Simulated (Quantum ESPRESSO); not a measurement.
# Li2S (antifluorite type): gap and tunnelling decay against the lattice constant, part 2 of 4

Wanted: energy, gap and decay constants of Li2S (antifluorite type) over a range of lattice constants.

Quantum ESPRESSO 7.5; plane-wave DFT, PBE, GBRV ultrasoft pseudopotentials.

So far: Set-up; Self-consistent run, a = 5.377 Å.

## 3. Complex band structure, a = 5.377 Å

Level of this step: complex band structure by pwcond; plane-wave DFT, PBE, GBRV ultrasoft pseudopotentials (Quantum ESPRESSO).

ikind = 0 solves one period of the crystal for all kz, real and complex, at each energy and k across. ewind and epsproj trim the two-dimensional plane-wave basis; nz1 sets the subslabs.

a0.cbs.in

```
&inputcond
  outdir = './out'
  prefixl = 'a0.scf'
  band_file = 'a0.cbs'
  ikind = 0
  ewind = 4.0
  epsproj = 1e-05
  nz1 = 7
  energy0 = 7.02
  denergy = -0.27
/
3
  0.00000000 0.00000000 1.00000000
  0.50000000 0.00000000 1.00000000
  0.50000000 0.50000000 1.00000000
31
```

On the command line:

```bash
OMP_NUM_THREADS=1 mpirun -n 4 pwcond.x -in a0.cbs.in > a0.cbs.out
```

The program printed:

```text
[banner, memory and clock lines left out]
Program PWCOND v.7.5 starts

          URL

     ./out/a0.scf.save/

     IMPORTANT: XC functional enforced from input :
     Exchange-correlation= PBE
                           (   1   4   3   4   0   0   0)
     Any further DFT definition will be discarded
     Please, verify this is what you really want

     Reading collected, re-writing distributed wavefunctions

===== INPUT FILE containing the left lead =====

     GEOMETRY:

     lattice parameter (alat)  =       7.1850  a.u.
     the volume                =     524.5498 (a.u.)^3
     the cross section         =      51.6235 (a.u.)^2
     l of the unit cell        =       1.4142 (alat)
     number of atoms/cell      =            6
     number of atomic types    =            2

     crystal axes: (cart. coord. in units of alat)
               a(1) = (  1.0000  0.0000  0.0000 )
               a(2) = (  0.0000  1.0000  0.0000 )
               a(3) = (  0.0000  0.0000  1.4142 )

   Cartesian axes

     site n.     atom                  positions (alat units)
          1        S      tau(  1)=(  0.0000  0.0000  1.4142  )
          2        Li     tau(  2)=(  0.5000  0.0000  0.3536  )
          3        Li     tau(  3)=(  0.0000  0.5000  0.3536  )
          4        S      tau(  4)=(  0.5000  0.5000  0.7071  )
          5        Li     tau(  5)=(  0.5000  0.0000  1.0607  )
          6        Li     tau(  6)=(  0.0000  0.5000  1.0607  )

     nr1s                      =           30
     nr2s                      =           30
     nr3s                      =           45
     nr1sx                     =           30
     nr2sx                     =           30
     nr3sx                     =           45
     nr1                       =           36
     nr2                       =           36
     nr3                       =           45
     nr1x                      =           36
     nr2x                      =           36
     nr3x                      =           45

 _______________________________
  Radii of nonlocal spheres:

     type       ibeta     ang. mom.          radius (alat units)
       S          1         0                    0.2099
       S          2         0                    0.2099
       S          3         1                    0.2099
       S          4         1                    0.2099
       S          5         2                    0.2099
       S          6         2                    0.2099
       Li         1         0                    0.2806
       Li         2         0                    0.2806
       Li         3         0                    0.2806
       Li         4         1                    0.2806
       Li         5         1                    0.2806
----- General information -----

----- Complex band structure calculation -----

     nrx                       =           30
     nry                       =           30
     nz1                       =            7

     energy0               =         7.0E+00
     denergy               =        -2.7E-01
     nenergy               =         31
     ecut2d                =         4.0E+01
     ewind                 =         4.0E+00
     epsproj               =         1.0E-05

     number of k_|| points=    3
                       cryst. coord.
        k(    1) = (   0.0000000   0.0000000), wk =   0.3333333
        k(    2) = (   0.5000000   0.0000000), wk =   0.3333333
        k(    3) = (   0.5000000   0.5000000), wk =   0.3333333
----- Information about left lead -----

     nocros                   =           18
     noins                    =           54
     norb                     =           90
     norbf                    =           90
     nrz                      =           45

      iorb      type   ibeta   ang. mom.   m       position (alat)
        1        1       1        0        1   taunew(   1)=(  0.0000  0.0000  0.0000)
        2        1       2        0        1   taunew(   2)=(  0.0000  0.0000  0.0000)
        3        1       3        1        1   taunew(   3)=(  0.0000  0.0000  0.0000)
        4        1       3        1        2   taunew(   4)=(  0.0000  0.0000  0.0000)
        5        1       3        1        3   taunew(   5)=(  0.0000  0.0000  0.0000)
        6        1       4        1        1   taunew(   6)=(  0.0000  0.0000  0.0000)
        7        1       4        1        2   taunew(   7)=(  0.0000  0.0000  0.0000)
        8        1       4        1        3   taunew(   8)=(  0.0000  0.0000  0.0000)
        9        1       5        2        1   taunew(   9)=(  0.0000  0.0000  0.0000)
       10        1       5        2        2   taunew(  10)=(  0.0000  0.0000  0.0000)
       11        1       5        2        3   taunew(  11)=(  0.0000  0.0000  0.0000)
       12        1       5        2        4   taunew(  12)=(  0.0000  0.0000  0.0000)
       13        1       5        2        5   taunew(  13)=(  0.0000  0.0000  0.0000)
       14        1       6        2        1   taunew(  14)=(  0.0000  0.0000  0.0000)
       15        1       6        2        2   taunew(  15)=(  0.0000  0.0000  0.0000)
       16        1       6        2        3   taunew(  16)=(  0.0000  0.0000  0.0000)
       17        1       6        2        4   taunew(  17)=(  0.0000  0.0000  0.0000)
       18        1       6        2        5   taunew(  18)=(  0.0000  0.0000  0.0000)
       19        2       1        0        1   taunew(  19)=(  0.5000  0.0000  0.3536)
       20        2       2        0        1   taunew(  20)=(  0.5000  0.0000  0.3536)
       21        2       3        0        1   taunew(  21)=(  0.5000  0.0000  0.3536)
       22        2       4        1        1   taunew(  22)=(  0.5000  0.0000  0.3536)
       23        2       4        1        2   taunew(  23)=(  0.5000  0.0000  0.3536)
       24        2       4        1        3   taunew(  24)=(  0.5000  0.0000  0.3536)
       25        2       5        1        1   taunew(  25)=(  0.5000  0.0000  0.3536)
       26        2       5        1        2   taunew(  26)=(  0.5000  0.0000  0.3536)
       27        2       5        1        3   taunew(  27)=(  0.5000  0.0000  0.3536)
       28        2       1        0        1   taunew(  28)=(  0.0000  0.5000  0.3536)
       29        2       2        0        1   taunew(  29)=(  0.0000  0.5000  0.3536)
       30        2       3        0        1   taunew(  30)=(  0.0000  0.5000  0.3536)
       31        2       4        1        1   taunew(  31)=(  0.0000  0.5000  0.3536)
       32        2       4        1        2   taunew(  32)=(  0.0000  0.5000  0.3536)
       33        2       4        1        3   taunew(  33)=(  0.0000  0.5000  0.3536)
       34        2       5        1        1   taunew(  34)=(  0.0000  0.5000  0.3536)
       35        2       5        1        2   taunew(  35)=(  0.0000  0.5000  0.3536)
       36        2       5        1        3   taunew(  36)=(  0.0000  0.5000  0.3536)
       37        1       1        0        1   taunew(  37)=(  0.5000  0.5000  0.7071)
       38        1       2        0        1   taunew(  38)=(  0.5000  0.5000  0.7071)
       39        1       3        1        1   taunew(  39)=(  0.5000  0.5000  0.7071)
       40        1       3        1        2   taunew(  40)=(  0.5000  0.5000  0.7071)
       41        1       3        1        3   taunew(  41)=(  0.5000  0.5000  0.7071)
       42        1       4        1        1   taunew(  42)=(  0.5000  0.5000  0.7071)
       43        1       4        1        2   taunew(  43)=(  0.5000  0.5000  0.7071)
       44        1       4        1        3   taunew(  44)=(  0.5000  0.5000  0.7071)
       45        1       5        2        1   taunew(  45)=(  0.5000  0.5000  0.7071)
       46        1       5        2        2   taunew(  46)=(  0.5000  0.5000  0.7071)
       47        1       5        2        3   taunew(  47)=(  0.5000  0.5000  0.7071)
       48        1       5        2        4   taunew(  48)=(  0.5000  0.5000  0.7071)
       49        1       5        2        5   taunew(  49)=(  0.5000  0.5000  0.7071)
       50        1       6        2        1   taunew(  50)=(  0.5000  0.5000  0.7071)
       51        1       6        2        2   taunew(  51)=(  0.5000  0.5000  0.7071)
       52        1       6        2        3   taunew(  52)=(  0.5000  0.5000  0.7071)
       53        1       6        2        4   taunew(  53)=(  0.5000  0.5000  0.7071)
       54        1       6        2        5   taunew(  54)=(  0.5000  0.5000  0.7071)
       55        2       1        0        1   taunew(  55)=(  0.5000  0.0000  1.0607)
       56        2       2        0        1   taunew(  56)=(  0.5000  0.0000  1.0607)
       57        2       3        0        1   taunew(  57)=(  0.5000  0.0000  1.0607)
       58        2       4        1        1   taunew(  58)=(  0.5000  0.0000  1.0607)
       59        2       4        1        2   taunew(  59)=(  0.5000  0.0000  1.0607)
       60        2       4        1        3   taunew(  60)=(  0.5000  0.0000  1.0607)
       61        2       5        1        1   taunew(  61)=(  0.5000  0.0000  1.0607)
       62        2       5        1        2   taunew(  62)=(  0.5000  0.0000  1.0607)
       63        2       5        1        3   taunew(  63)=(  0.5000  0.0000  1.0607)
       64        2       1        0        1   taunew(  64)=(  0.0000  0.5000  1.0607)
       65        2       2        0        1   taunew(  65)=(  0.0000  0.5000  1.0607)
       66        2       3        0        1   taunew(  66)=(  0.0000  0.5000  1.0607)
       67        2       4        1        1   taunew(  67)=(  0.0000  0.5000  1.0607)
       68        2       4        1        2   taunew(  68)=(  0.0000  0.5000  1.0607)
       69        2       4        1        3   taunew(  69)=(  0.0000  0.5000  1.0607)
       70        2       5        1        1   taunew(  70)=(  0.0000  0.5000  1.0607)
       71        2       5        1        2   taunew(  71)=(  0.0000  0.5000  1.0607)
       72        2       5        1        3   taunew(  72)=(  0.0000  0.5000  1.0607)
       73        1       1        0        1   taunew(  73)=(  0.0000  0.0000  1.4142)
       74        1       2        0        1   taunew(  74)=(  0.0000  0.0000  1.4142)
       75        1       3        1        1   taunew(  75)=(  0.0000  0.0000  1.4142)
       76        1       3        1        2   taunew(  76)=(  0.0000  0.0000  1.4142)
       77        1       3        1        3   taunew(  77)=(  0.0000  0.0000  1.4142)
       78        1       4        1        1   taunew(  78)=(  0.0000  0.0000  1.4142)
       79        1       4        1        2   taunew(  79)=(  0.0000  0.0000  1.4142)
       80        1       4        1        3   taunew(  80)=(  0.0000  0.0000  1.4142)
       81        1       5        2        1   taunew(  81)=(  0.0000  0.0000  1.4142)
       82        1       5        2        2   taunew(  82)=(  0.0000  0.0000  1.4142)
       83        1       5        2        3   taunew(  83)=(  0.0000  0.0000  1.4142)
       84        1       5        2        4   taunew(  84)=(  0.0000  0.0000  1.4142)
       85        1       5        2        5   taunew(  85)=(  0.0000  0.0000  1.4142)
       86        1       6        2        1   taunew(  86)=(  0.0000  0.0000  1.4142)
       87        1       6        2        2   taunew(  87)=(  0.0000  0.0000  1.4142)
       88        1       6        2        3   taunew(  88)=(  0.0000  0.0000  1.4142)
       89        1       6        2        4   taunew(  89)=(  0.0000  0.0000  1.4142)
       90        1       6        2        5   taunew(  90)=(  0.0000  0.0000  1.4142)
 ngper, shell number =          169          26
 ngper, n2d =          169         118
---  E-Ef =    7.0200000  k =    0.0000000   0.0000000
---  ie =          1  ik =          1
 Nchannels of the left tip =            3
 Right moving states:
   k1(2pi/a)   k2(2pi/a)   E-Ef (eV)
   0.2776729  -0.0000000   7.0200000
   0.2776729  -0.0000000   7.0200000
  -0.4180996   0.0000000   7.0200000
 Left moving states:
   k1(2pi/a)   k2(2pi/a)   E-Ef (eV)
  -0.2776729  -0.0000000   7.0200000
  -0.2776729  -0.0000000   7.0200000
   0.4180996  -0.0000000   7.0200000

---  E-Ef =    6.7500000  k =    0.0000000   0.0000000
---  ie =          2  ik =          1
 Nchannels of the left tip =            3
 Right moving states:
   k1(2pi/a)   k2(2pi/a)   E-Ef (eV)
   0.2199950  -0.0000000   6.7500000
   0.2199950  -0.0000000   6.7500000
   0.4456914   0.0000000   6.7500000
 Left moving states:
   k1(2pi/a)   k2(2pi/a)   E-Ef (eV)
  -0.2199950  -0.0000000   6.7500000
  -0.2199950  -0.0000000   6.7500000
  -0.4456914  -0.0000000   6.7500000
[... further energies and points left out ...]
---  E-Ef =   -0.8100000  k =    0.5000000   0.5000000
---  ie =         30  ik =          3
 Nchannels of the left tip =            0
 Right moving states:
   k1(2pi/a)   k2(2pi/a)   E-Ef (eV)
 Left moving states:
   k1(2pi/a)   k2(2pi/a)   E-Ef (eV)

---  E-Ef =   -1.0800000  k =    0.5000000   0.5000000
---  ie =         31  ik =          3
 Nchannels of the left tip =            0
 Right moving states:
   k1(2pi/a)   k2(2pi/a)   E-Ef (eV)
 Left moving states:
   k1(2pi/a)   k2(2pi/a)   E-Ef (eV)

Note: The following floating-point exceptions are signalling: IEEE_UNDERFLOW_FLAG IEEE_DENORMAL
Note: The following floating-point exceptions are signalling: IEEE_UNDERFLOW_FLAG IEEE_DENORMAL
Note: The following floating-point exceptions are signalling: IEEE_UNDERFLOW_FLAG IEEE_DENORMAL
Note: The following floating-point exceptions are signalling: IEEE_UNDERFLOW_FLAG IEEE_DENORMAL
```

Run time: 57 s. Hardware: 4 MPI ranks of Intel Xeon Platinum 8488C (Sapphire Rapids), shared host; peak memory 0.29 GiB.

This step gave:

```
peak of the smallest κ at the zone centre : 0.363 Å⁻¹
energy of the peak at the zone centre     : 2.16 eV
peak of the smallest κ at (1/2, 0)        : 0.523 Å⁻¹
```

K across = (0, 0) in the cell's reciprocal vectors; values within 0.0025 1/Å of each other count once, columns are sorted by size at each energy, a dash where no further value was kept. Table of Im kz of the slowest decaying states by energy, zero at the highest filled level of the SCF mesh:

| energy (eV) | decay 1 (Å⁻¹) | decay 2 (Å⁻¹) | decay 3 (Å⁻¹) |
| --- | --- | --- | --- |
| -1.08 | 0.766 | 1.41 | 1.72 |
| -0.81 | 0.744 | 1.39 | 1.70 |
| -0.54 | 0.721 | 1.37 | 1.68 |
| -0.27 | 0.697 | 1.35 | 1.66 |
| 0.00 | 0.01 | 0.016 | 0.672 |
| 0.27 | 0.179 | 0.226 | 0.646 |
| 0.54 | 0.241 | 0.305 | 0.618 |
| 0.81 | 0.283 | 0.358 | 0.589 |
| 1.08 | 0.312 | 0.395 | 0.558 |
| 1.35 | 0.333 | 0.423 | 0.524 |
| 1.62 | 0.348 | 0.443 | 0.487 |
| 1.89 | 0.358 | 0.446 | 0.458 |
| 2.16 | 0.363 | 0.401 | 0.468 |
| 2.43 | 0.348 | 0.365 | 0.474 |
| 2.70 | 0.285 | 0.363 | 0.477 |
| 3.24 | 0.349 | 0.471 | 1.00 |
| 3.51 | 0.337 | 0.464 | 0.969 |
| 3.78 | 0.321 | 0.454 | 0.93 |
| 4.05 | 0.3 | 0.44 | 0.887 |
| 4.32 | 0.273 | 0.423 | 0.841 |
| 4.59 | 0.238 | 0.402 | 0.791 |
| 4.86 | 0.188 | 0.376 | 0.734 |
| 5.13 | 0.1 | 0.345 | 0.67 |
| 5.40 | 0.307 | 0.594 | 1.16 |
| 5.67 | 0.259 | 0.501 | 1.13 |
| 5.94 | 0.099 | 0.193 | 0.375 |
| 6.21 | 0.072 | 0.141 | 0.149 |
| 6.48 | 0.177 | 1.05 | 1.21 |
| 6.75 | 0.193 | 1.03 | 1.18 |
| 7.02 | 0.202 | 0.999 | 1.14 |

K across = (1/2, 0) in the cell's reciprocal vectors; values within 0.0025 1/Å of each other count once, columns are sorted by size at each energy, a dash where no further value was kept. The Im kz of the slowest decaying states by energy, zero at the highest filled level of the SCF mesh:

| energy (eV) | decay 1 (Å⁻¹) | decay 2 (Å⁻¹) | decay 3 (Å⁻¹) |
| --- | --- | --- | --- |
| -1.08 | 0.672 | 1.59 | 1.66 |
| -0.81 | 0.443 | 1.57 | 1.65 |
| -0.27 | 0.241 | 0.603 | 1.52 |
| 0.00 | 0.305 | 0.675 | 1.49 |
| 0.54 | 0.388 | 0.735 | 1.43 |
| 0.81 | 0.418 | 0.748 | 1.40 |
| 1.35 | 0.462 | 0.753 | 1.34 |
| 1.62 | 0.478 | 0.75 | 1.30 |
| 1.89 | 0.492 | 0.743 | 1.27 |
| 2.43 | 0.511 | 0.721 | 1.19 |
| 2.70 | 0.517 | 0.706 | 1.15 |
| 3.24 | 0.523 | 0.67 | 1.07 |
| 3.51 | 0.523 | 0.649 | 1.03 |
| 4.05 | 0.516 | 0.6 | 0.929 |
| 4.32 | 0.509 | 0.572 | 0.877 |
| 4.59 | 0.5 | 0.541 | 0.821 |
| 5.13 | 0.469 | 0.693 | 1.37 |
| 5.40 | 0.426 | 0.449 | 0.619 |
| 5.94 | 0.32 | 0.386 | 0.418 |
| 6.21 | 0.235 | 0.248 | 0.34 |
| 6.75 | 0.193 | 1.29 | 1.70 |
| 7.02 | 0.283 | 1.28 | 1.68 |

K across = (1/2, 1/2) in the cell's reciprocal vectors; values within 0.0025 1/Å of each other count once, columns are sorted by size at each energy, a dash where no further value was kept. Im kz of the slowest decaying states against energy, zero at the highest filled level of the SCF mesh:

| energy (eV) | decay 1 (Å⁻¹) | decay 2 (Å⁻¹) | decay 3 (Å⁻¹) |
| --- | --- | --- | --- |
| -1.08 | 0.328 | 0.561 | 1.68 |
| -0.81 | 0.355 | 0.622 | 1.67 |
| -0.54 | 0.371 | 0.666 | 1.66 |
| -0.27 | 0.381 | 0.698 | 1.66 |
| 0.00 | 0.384 | 0.723 | 1.65 |
| 0.27 | 0.384 | 0.741 | 1.64 |
| 0.54 | 0.379 | 0.754 | 1.63 |
| 0.81 | 0.371 | 0.763 | 1.62 |
| 1.08 | 0.36 | 0.768 | 1.60 |
| 1.35 | 0.345 | 0.77 | 1.59 |
| 1.62 | 0.326 | 0.769 | 1.58 |
| 1.89 | 0.304 | 0.766 | 1.57 |
| 2.16 | 0.277 | 0.761 | 1.56 |
| 2.43 | 0.244 | 0.753 | 1.54 |
| 2.70 | 0.202 | 0.744 | 1.53 |
| 3.24 | 0.72 | 1.50 | 1.77 |
| 3.51 | 0.705 | 1.49 | 1.75 |
| 3.78 | 0.688 | 1.47 | 1.73 |
| 4.05 | 0.67 | 1.45 | 1.71 |
| 4.32 | 0.65 | 1.44 | 1.69 |
| 4.59 | 0.627 | 1.42 | 1.66 |
| 4.86 | 0.603 | 1.40 | 1.64 |
| 5.13 | 0.577 | 1.38 | 1.62 |
| 5.40 | 0.547 | 1.36 | 1.59 |
| 5.67 | 0.515 | 1.34 | 1.57 |
| 5.94 | 0.075 | 0.48 | 1.31 |
| 6.21 | 0.098 | 0.44 | 1.29 |
| 6.48 | 0.109 | 0.395 | 1.27 |
| 6.75 | 0.112 | 0.342 | 1.24 |
| 7.02 | 0.108 | 0.278 | 1.22 |

## 4. Ground state, a = 5.548 Å

a1.scf.in

```
&control
  prefix = 'a1.scf'
  outdir = './out'
  pseudo_dir = './pseudo'
  calculation = 'scf'
  tprnfor = .true.
/
&system
  ibrav = 0
  nat = 6
  ntyp = 2
  ecutwfc = 40
  ecutrho = 200
  occupations = 'fixed'
  nbnd = 16
/
&electrons
  conv_thr = 1e-09
  mixing_beta = 0.6
  electron_maxstep = 120
/
ATOMIC_SPECIES
  S   32.0600  s_pbe_v1.4.uspp.F.UPF
  Li  6.9400  li_pbe_v1.4.uspp.F.UPF
CELL_PARAMETERS angstrom
  3.92302842202297 0.00000000000000 0.00000000000000
  0.00000000000000 3.92302842202297 0.00000000000000
  0.00000000000000 0.00000000000000 5.54800000000000
ATOMIC_POSITIONS crystal
  S   0.000000000000 0.000000000000 0.000000000000
  Li  0.500000000000 0.000000000000 0.250000000000
  Li  0.000000000000 0.500000000000 0.250000000000
  S   0.500000000000 0.500000000000 0.500000000000
  Li  0.500000000000 0.000000000000 0.750000000000
  Li  0.000000000000 0.500000000000 0.750000000000
K_POINTS automatic
  6 6 6 0 0 0
```

On the command line:

```bash
OMP_NUM_THREADS=1 mpirun -n 4 pw.x -nk 4 -in a1.scf.in > a1.scf.out
```

The program printed:

```text
[banner, memory and clock lines left out]
Program PWSCF v.7.5 starts
[...]
Message from routine setup:
[...]
number of electrons       =        24.00
     number of Kohn-Sham states=           16
     kinetic-energy cutoff     =      40.0000  Ry
     charge density cutoff     =     200.0000  Ry
[...]
number of k points=    40
[...]
Dense  grid:    27523 G-vectors     FFT dimensions: (  36,  36,  48)
[...]
Starting wfcs are   28 randomized atomic wfcs
[...]
estimated scf accuracy    <       0.16332307 Ry
[...]
estimated scf accuracy    <       0.01863391 Ry
[...]
estimated scf accuracy    <       0.00076015 Ry
[...]
estimated scf accuracy    <       0.00006387 Ry
[...]
estimated scf accuracy    <       0.00011216 Ry
[...]
estimated scf accuracy    <       0.00000030 Ry
[...]
estimated scf accuracy    <       0.00000022 Ry
[...]
estimated scf accuracy    <          1.1E-09 Ry
[...]
highest occupied, lowest unoccupied level (ev):     2.8512    6.1818
!    total energy              =    -106.67588830 Ry
     estimated scf accuracy    <          5.7E-10 Ry
[...]
one-electron contribution =     -32.55736579 Ry
     hartree contribution      =      18.82386943 Ry
     xc contribution           =     -30.95633348 Ry
     ewald contribution        =     -61.98605847 Ry
     convergence has been achieved in   9 iterations
[...]
Total force =     0.000000     Total SCF correction =     0.000005
[...]
```

Wall time 7.7 s (4 MPI ranks); peak memory 0.36 GiB.

This step gave:

- free energy: -1451.3994 eV
- valence top, on the run's zero: 2.851 eV
- conduction bottom, on the run's zero: 6.182 eV
- gap by band count: 3.331 eV

(Continued in part 3 of 4.)

[Logs are printed without paths, hosts, clocks, repeated set-up lines and the standing remarks that a program may print on its own settings, such as how far it seeks lower states.]

[Hosts, paths, dates, database ids (printed as entryN), source tags and the programs' standing remarks are cut or masked in the printed files.]

[Maps of the electrostatic potential energy from the unnamed code leave out the sawtooth potential of an applied field or a dipole correction, so their vacuum need not be flat; planar profiles and work functions include it.]
